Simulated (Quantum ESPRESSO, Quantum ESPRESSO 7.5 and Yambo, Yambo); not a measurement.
**WSe2: Bethe-Salpeter spectra with Yambo**

Aim: follow the lowest exciton of WSe2 as the mesh is refined.

Program: Quantum ESPRESSO 7.5 and Yambo 5.3.0. Level of theory: PBE and many-body steps on it, plane waves. Results are calculated unless marked as measured.

### 1. The starting structure

The cell holds 3 atoms: 1 W and 2 Se. Cell: a = 3.322 Å, b = 3.322 Å, c = 16.000 Å, α = 90.0°, β = 90.0°, γ = 120.0°. It derives from  ([{'formula': 'WSe2', 'spacegroup': 194, 'source': 'prototype of the bulk crystal'}]). Vacuum lies along c.

The structure was relaxed with PBE. The runs that relaxed it are not among those shown. Spin-orbit coupling is left out unless a step names it.

### 2. Empty states on the mesh, 9×9×1 mesh, 135 bands

This step: Quantum ESPRESSO 7.5; DFT, PBE, plane waves, norm-conserving pseudopotentials.

The sums over transitions need many empty states on a uniform mesh; this step solves for them.

Input file pw.in:

```
&control
  calculation = 'nscf'
  prefix = 'x'
  outdir = 'o'
  pseudo_dir = 'pseudo'
/
&system
  ibrav = 0
  nat = 3
  ntyp = 2
  ecutwfc = 104.0
  nbnd = 135
  force_symmorphic = .true.
/
&electrons
  conv_thr = 1e-9
  electron_maxstep = 80
  diago_full_acc = .true.
  diago_thr_init = 5e-6
/
ATOMIC_SPECIES
  W 183.84 W.upf
  Se 78.971 Se.upf
CELL_PARAMETERS angstrom
  3.3222565483 -0.0000000001 0.0000000000
  -1.6611282741 2.8771585688 0.0000000000
  0.0000000000 0.0000000000 16.0000000000
ATOMIC_POSITIONS crystal
  W 0.3333333333 0.6666666667 0.5000000000
  Se 0.6666666667 0.3333333333 0.6049054530
  Se 0.6666666667 0.3333333333 0.3950945470
K_POINTS automatic
  9 9 1 0 0 0
```

The run is started by

```
> OMP_NUM_THREADS=1 mpirun -n 16 pw.x -nk 4 -in pw.in > pw.out
```

Log:

```text
Program PWSCF v.7.5 starts

     This program is part of the open-source Quantum ESPRESSO suite
     for quantum simulation of materials; please cite
         "P. Giannozzi et al., J. Phys.:Condens. Matter 21 395502 (2009);
         "P. Giannozzi et al., J. Phys.:Condens. Matter 29 465901 (2017);
         "P. Giannozzi et al., J. Chem. Phys. 152 154105 (2020);
     in publications or presentations arising from this work. More details at

     Atomic positions and unit cell read from directory:
     o/x.save/

     Message from routine setup:
[...]
25.5583  25.9532  26.1039  27.2121  27.7737  28.1123  28.1168  28.9148
     [... 5 further rows ...]
    41.4965  42.4493  42.5496  42.6419  42.7024  43.5862  43.9486  44.0056
    44.2706  44.3392  45.1125  45.1999  45.4162  45.5867  46.4551

          k = 0.0000 0.3849 0.0000 ( 18462 PWs)   bands (ev):

     [... further k-points ...]

     highest occupied, lowest unoccupied level (ev):     2.3671    3.9104

     XML data file, pseudopotentials, collected wavefunctions

=------------------------------------------------------------------------------=
   JOB DONE.
=------------------------------------------------------------------------------=
```

The job ended after 15 s (16 MPI ranks of Intel Xeon 6975P-C (Granite Rapids), shared host; peak memory 1.8 GiB).

This step gave:

```
gap                                                           : 1.543 eV
k of the valence top                                          : 0.3333, 0.3333, 0
k of the conduction bottom                                    : 0.3333, 0.3333, 0
least direct gap                                              : 1.543 eV
k points computed                                             : 12
lowest point of the top converged band, above the valence top : 42.58 eV
```

On this mesh the gap is 1.543 eV.

The density comes from a self-consistent run that is not shown.

### 3. Conversion and set-up

This step: Yambo 5.3.0; conversion and set-up on PBE, plane waves, norm-conserving pseudopotentials.

The states are converted to the many-body program's format and the q mesh is built.

The run is started by

```
> (cd o/x.save; p2y > p2y.log; mv SAVE ../..); yambo > setup.log
```

Log:

```text
 Yambo, version 5.3.0

 [02] CORE Variables Setup
 =========================

  [02.01] Unit cells
  ==================

  Cell kind             :  HCP
  Atoms in the cell     :  W  Se
  number of W  atoms    :  1
  number of Se atoms    :  2

  List of atomic masses
  Mass of W     :  183.8400
  Mass of Se    :  78.97100

  List of atomic coordinates    : [cc]
  W1       : -0.25092E-09   3.6247       15.118      order 1
  Se1       :   3.13908   1.81235  18.28969  order 2
  Se2       :   3.13908   1.81235  11.94593  order 3

[...]
K/Q-points units:
 rlu = crystal or reduced units; cc = cartesian coordinates; iku = interal k-units

 Q [ 1]         [rlu]:  0.000000  0.000000  0.000000
 Q [ 2]         [rlu]:  0.23376E-17  0.11111       0.0000
 Q [ 3]         [rlu]:  0.46752E-17  0.22222       0.0000
[...]
Q [ 8]         [rlu]:  0.111111  0.333333  0.000000
 Q [ 9]         [rlu]:  0.111111  0.444444  0.000000
 Q [10]         [rlu]:  0.222222  0.222222  0.000000
 Q [11]         [rlu]:  0.222222  0.333333  0.000000
 Q [12]         [rlu]:  0.333333  0.333333  0.000000

  [03.01] X indexes
  =================

   [03.01.01] Sigma indexes
   ========================

 [06] Game Over & Game summary
```

### 4. Screening and self-energy, 9×9×1 mesh, 135 bands, screening to 129.3 eV

Now the one-shot GW correction: screening in the RPA, then the self-energy of the levels asked for.

This step: G0W0 on PBE, plane waves, norm-conserving pseudopotentials.

Input file gw1.in:

```
HF_and_locXC
gw0
dyson
ppa
em1d
rim_cut
rim_w
RandQpts= 3000000
RandGvec= 100 RL
CUTGeo= "slab z"
RandGvecW= 9 RL
EXXRLvcs= 104 Ry
VXCRLvcs= 416 Ry
Chimod= "HARTREE"
% BndsRnXp
 1 | 135 |
%
NGsBlkXp= 9.5 Ry
% LongDrXp
 1 | 1 | 0 |
%
% GbndRnge
 1 | 135 |
%
DysSolver= "n"
ExtendOut
PPAPntXp= 27.21138 eV
% QPkrange
 12 | 12 | 30 | 33 |
 1 | 1 | 30 | 33 |
%
```

The run is started by

```
> OMP_NUM_THREADS=2 mpirun -n 8 yambo -F gw1.in -J gw1 -C gw1 > gw1.log
```

Log:

```text
 Yambo, version 5.3.0

 [02] CORE Variables Setup
 =========================

  [... cell, symmetries and grids as in the set-up ...]

  [02.05] Energies & Occupations
  ==============================

  [X] === General ===
  [X] Electronic Temperature                        :  0.000000  0.000000 [eV K]
  [X] Bosonic    Temperature                        :  0.000000  0.000000 [eV K]
  [X] Finite Temperature mode                       : no
  [X] El. density                                   :  0.40539E+24 [cm-3]
[...]
QP @ state[ 1 ] b range                          :   30   33
  QP @ state[ 2 ] K range                          :  12  12
  QP @ state[ 2 ] b range                          :   30   33
  GF energies kind                                 : Perdew, Burke & Ernzerhof(X)+Perdew, Burke & Ernzerhof(C)
  GF WF`s kind                                     : Perdew, Burke & Ernzerhof(X)+Perdew, Burke & Ernzerhof(C)
  Xs energies kind                                 : Perdew, Burke & Ernzerhof(X)+Perdew, Burke & Ernzerhof(C)
  Xs WF`s kind                                     : Perdew, Burke & Ernzerhof(X)+Perdew, Burke & Ernzerhof(C)

 [14] Game Over & Game summary
```

Numbers from this step:

* G0W0 gap on the points computed: 2.460 eV
* starting gap on the mesh: 1.543 eV
* k of the valence top: 0.3333, 0.3333, 0
* k of the conduction bottom: 0.3333, 0.3333, 0
* least direct G0W0 gap on the computed points: 2.460 eV

The gap on the mesh goes from 1.54 eV to 2.46 eV, a correction of +0.92 eV.

The gap opens by 0.917 eV; the next steps shift the empty bands rigidly by 0.917 eV. The exciton steps add spin-orbit coupling, which this shift does not hold.

### 5. Empty states on the mesh, 9×9×1 mesh, 98 bands

This step: Quantum ESPRESSO 7.5; DFT, PBE with spin-orbit coupling, plane waves, norm-conserving pseudopotentials.

Edit pw.in of step 2 so:

```diff
@@ -11,4 +11,6 @@
   ecutwfc = 104.0
-  nbnd = 135
+  nbnd = 98
   force_symmorphic = .true.
+  noncolin = .true.
+  lspinorb = .true.
 /
```

The run is started by

```
> OMP_NUM_THREADS=1 mpirun -n 16 pw.x -nk 4 -in pw.in > pw.out
```

Log:

```text
[banner, memory and clock lines left out]
Program PWSCF v.7.5 starts

     Atomic positions and unit cell read from directory:
     o/x.save/

     Message from routine setup:
     using ibrav=0 with symmetry is DISCOURAGED, use correct ibrav instead

     bravais-lattice index     =            0
     lattice parameter (alat)  =       6.2782  a.u.
     unit-cell volume          =    1032.0804 (a.u.)^3
     number of atoms/cell      =            3
     number of atomic types    =            2
     number of electrons       =        62.00
[...]
16.4686  16.4687

          k = 0.0000 0.2566 0.0000 ( 18476 PWs)   bands (ev):

  -205.4281-205.4281-205.4281-205.4281-148.9053-148.9053-148.9053-148.9053
  -143.0481-143.0481-143.0481-143.0481-143.0198-143.0198-143.0198-143.0198
[...]
11.1076  11.1076  11.5367  11.5367  12.8966  12.8966  13.7442  13.7442
    14.3405  14.3405  14.5932  14.5932  15.1782  15.1782  15.8963  15.8963
    15.9610  15.9610

          k = 0.0000 0.3849 0.0000 ( 18462 PWs)   bands (ev):

     [... further k-points ...]

     highest occupied, lowest unoccupied level (ev):     2.6193    3.8771

     XML data file, pseudopotentials, collected wavefunctions
```

The job ended after 18 s (16 MPI ranks; peak memory 2.4 GiB).

Numbers from this step:

```
gap                                                           : 1.258 eV
k of the valence top                                          : 0.3333, 0.3333, 0
k of the conduction bottom                                    : 0.3333, 0.3333, 0
least direct gap                                              : 1.258 eV
k points computed                                             : 12
lowest point of the top converged band, above the valence top : 12.31 eV
```

On this mesh the gap is 1.258 eV.

The density comes from a self-consistent run that is not shown, made with spin-orbit coupling and fully relativistic files.

### 6. Conversion and set-up

This step: Yambo 5.3.0; conversion and set-up on PBE with spin-orbit coupling, plane waves, norm-conserving pseudopotentials.

The run is started by

```
> (cd o/x.save; p2y > p2y.log; mv SAVE ../..); yambo > setup.log
```

Log:

```text
 Yambo, version 5.3.0

 [02] CORE Variables Setup
 =========================

  [02.01] Unit cells
  ==================

  Cell kind             :  HCP
  Atoms in the cell     :  W  Se
  number of W  atoms    :  1
  number of Se atoms    :  2

  List of atomic masses
  Mass of W     :  183.8400
  Mass of Se    :  78.97100

  List of atomic coordinates    : [cc]
  W1       : -0.25092E-09   3.6247       15.118      order 1
  Se1       :   3.13908   1.81235  18.28969  order 2
  Se2       :   3.13908   1.81235  11.94593  order 3

[...]
K/Q-points units:
 rlu = crystal or reduced units; cc = cartesian coordinates; iku = interal k-units

 Q [ 1]         [rlu]:  0.000000  0.000000  0.000000
 Q [ 2]         [rlu]:  0.23376E-17  0.11111       0.0000
 Q [ 3]         [rlu]:  0.46752E-17  0.22222       0.0000
[...]
Q [ 8]         [rlu]:  0.111111  0.333333  0.000000
 Q [ 9]         [rlu]:  0.111111  0.444444  0.000000
 Q [10]         [rlu]:  0.222222  0.222222  0.000000
 Q [11]         [rlu]:  0.222222  0.333333  0.000000
 Q [12]         [rlu]:  0.333333  0.333333  0.000000

  [03.01] X indexes
  =================

   [03.01.01] Sigma indexes
   ========================

 [06] Game Over & Game summary
```

(Continued in part 2 of 3.)

[Paths, hosts, dates, memory and timing lines, banners, echoed tables and standing remarks are left out of the program output.]

[Logs are printed without paths, hosts, clocks, repeated set-up lines and the standing remarks that a program may print on its own settings, such as how far it seeks lower states.]

[Runs of the session that timed out or met a known fault of the program may be left out.]

[Hosts, paths, dates, database ids (printed as entryN), source tags and the programs' standing remarks are cut or masked in the printed files.]
